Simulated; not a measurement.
Records of electronic-structure calculations.

**Slab bands of Au(111)-(√3×√3)R30°-Sn surface alloy**

The cell holds 15 atoms: 14 Au and 1 Sn. Cell: a = 4.997 Å, b = 4.997 Å, c = 28.022 Å, α = 90.0°, β = 90.0°, γ = 60.0°. Vacuum lies along c.

- method: plane-wave DFT, PBEsol, built-in PAW (and 2 further levels or steps)
- program: unnamed code
- settings of one run: cutoff 420 eV, 12×12×1 k-mesh, Fermi-Dirac occupations, smearing width 0.05 eV, surface Au(111)-(√3×√3)R30°-Sn surface alloy
- cost: 5 runs, 1.8 h in all on 4 threads of Arm Neoverse V1, shared host (the runs of this entry)
- notes: The program’s warnings: xc potential rough in thin density. The in-plane lattice is held at a typed value, so part of the relaxation answers the strain against the functional’s own lattice constant. Image-potential states are missing at this level, since the potential falls off too fast in the vacuum.
- work function, upper face: 4.73 eV
- work function, lower face: 5.28 eV
- largest split over 2k that stays linear in k: 0.705 eV Å

No level at the symmetry points, from 3 eV under the Fermi level to 2.0 eV over it, passes the bound for weight on the outer layers. The strongest linear splitting near the zone centre, 0.71 eV·Å, belongs to the levels at -0.48 eV.

[Hosts, paths, dates, database ids (printed as entryN), source tags and the programs' standing remarks are cut or masked in the printed files.]

[Maps of the electrostatic potential energy from the program leave out the sawtooth potential of an applied field or a dipole correction, so their vacuum need not be flat; planar profiles and work functions include it.]
